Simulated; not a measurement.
Computed results, one entry a study.

```
! title: Rh wire along [100], 24 atoms a period: bands along the axis
! method: DFT PBE, plane waves, PAW; relaxation of a wire's period; PAW set soft_1 (and 1 further level or step)
! program: unnamed code
! settings of one run: cutoff 420 eV, 1×1×21 k-mesh, Fermi-Dirac occupations, smearing width 0.05 eV, PAW set soft 1
! cost: 2 runs, 16 min in all on 4 threads of Arm Neoverse V1, shared host (the runs of this entry)
! notes: Values taken over the cell’s volume include its vacuum.
! cell length, PBE: 3.813 Å
! ballistic conductance by band crossings, a lower bound, PBE: 7 G₀
CELL_PARAMETERS angstrom
16.37500 0.00000 0.00000
0.00000 16.37500 0.00000
0.00000 0.00000 3.81254
ATOMIC_POSITIONS crystal
Rh 0.21796 0.44429 0.00000
Rh 0.32953 0.32953 0.00000
Rh 0.32551 0.56060 0.00000
Rh 0.44429 0.21796 0.00000
Rh 0.44260 0.44260 0.00000
Rh 0.43940 0.67449 0.00000
Rh 0.56060 0.32551 0.00000
Rh 0.55740 0.55740 0.00000
Rh 0.55571 0.78204 0.00000
Rh 0.67449 0.43940 0.00000
Rh 0.67047 0.67047 0.00000
Rh 0.78204 0.55571 0.00000
Rh 0.21796 0.55571 0.50000
Rh 0.32551 0.43940 0.50000
Rh 0.32953 0.67047 0.50000
Rh 0.43940 0.32551 0.50000
Rh 0.44260 0.55740 0.50000
Rh 0.44429 0.78204 0.50000
Rh 0.55571 0.21796 0.50000
Rh 0.55740 0.44260 0.50000
Rh 0.56060 0.67449 0.50000
Rh 0.67047 0.32953 0.50000
Rh 0.67449 0.56060 0.50000
Rh 0.78204 0.44429 0.50000
```

[Logs are printed without paths, hosts, clocks, repeated set-up lines and the standing remarks that a program may print on its own settings, such as how far it seeks lower states.]

[Hosts, paths, dates, database ids (printed as entryN), source tags and the programs' standing remarks are cut or masked in the printed files.]
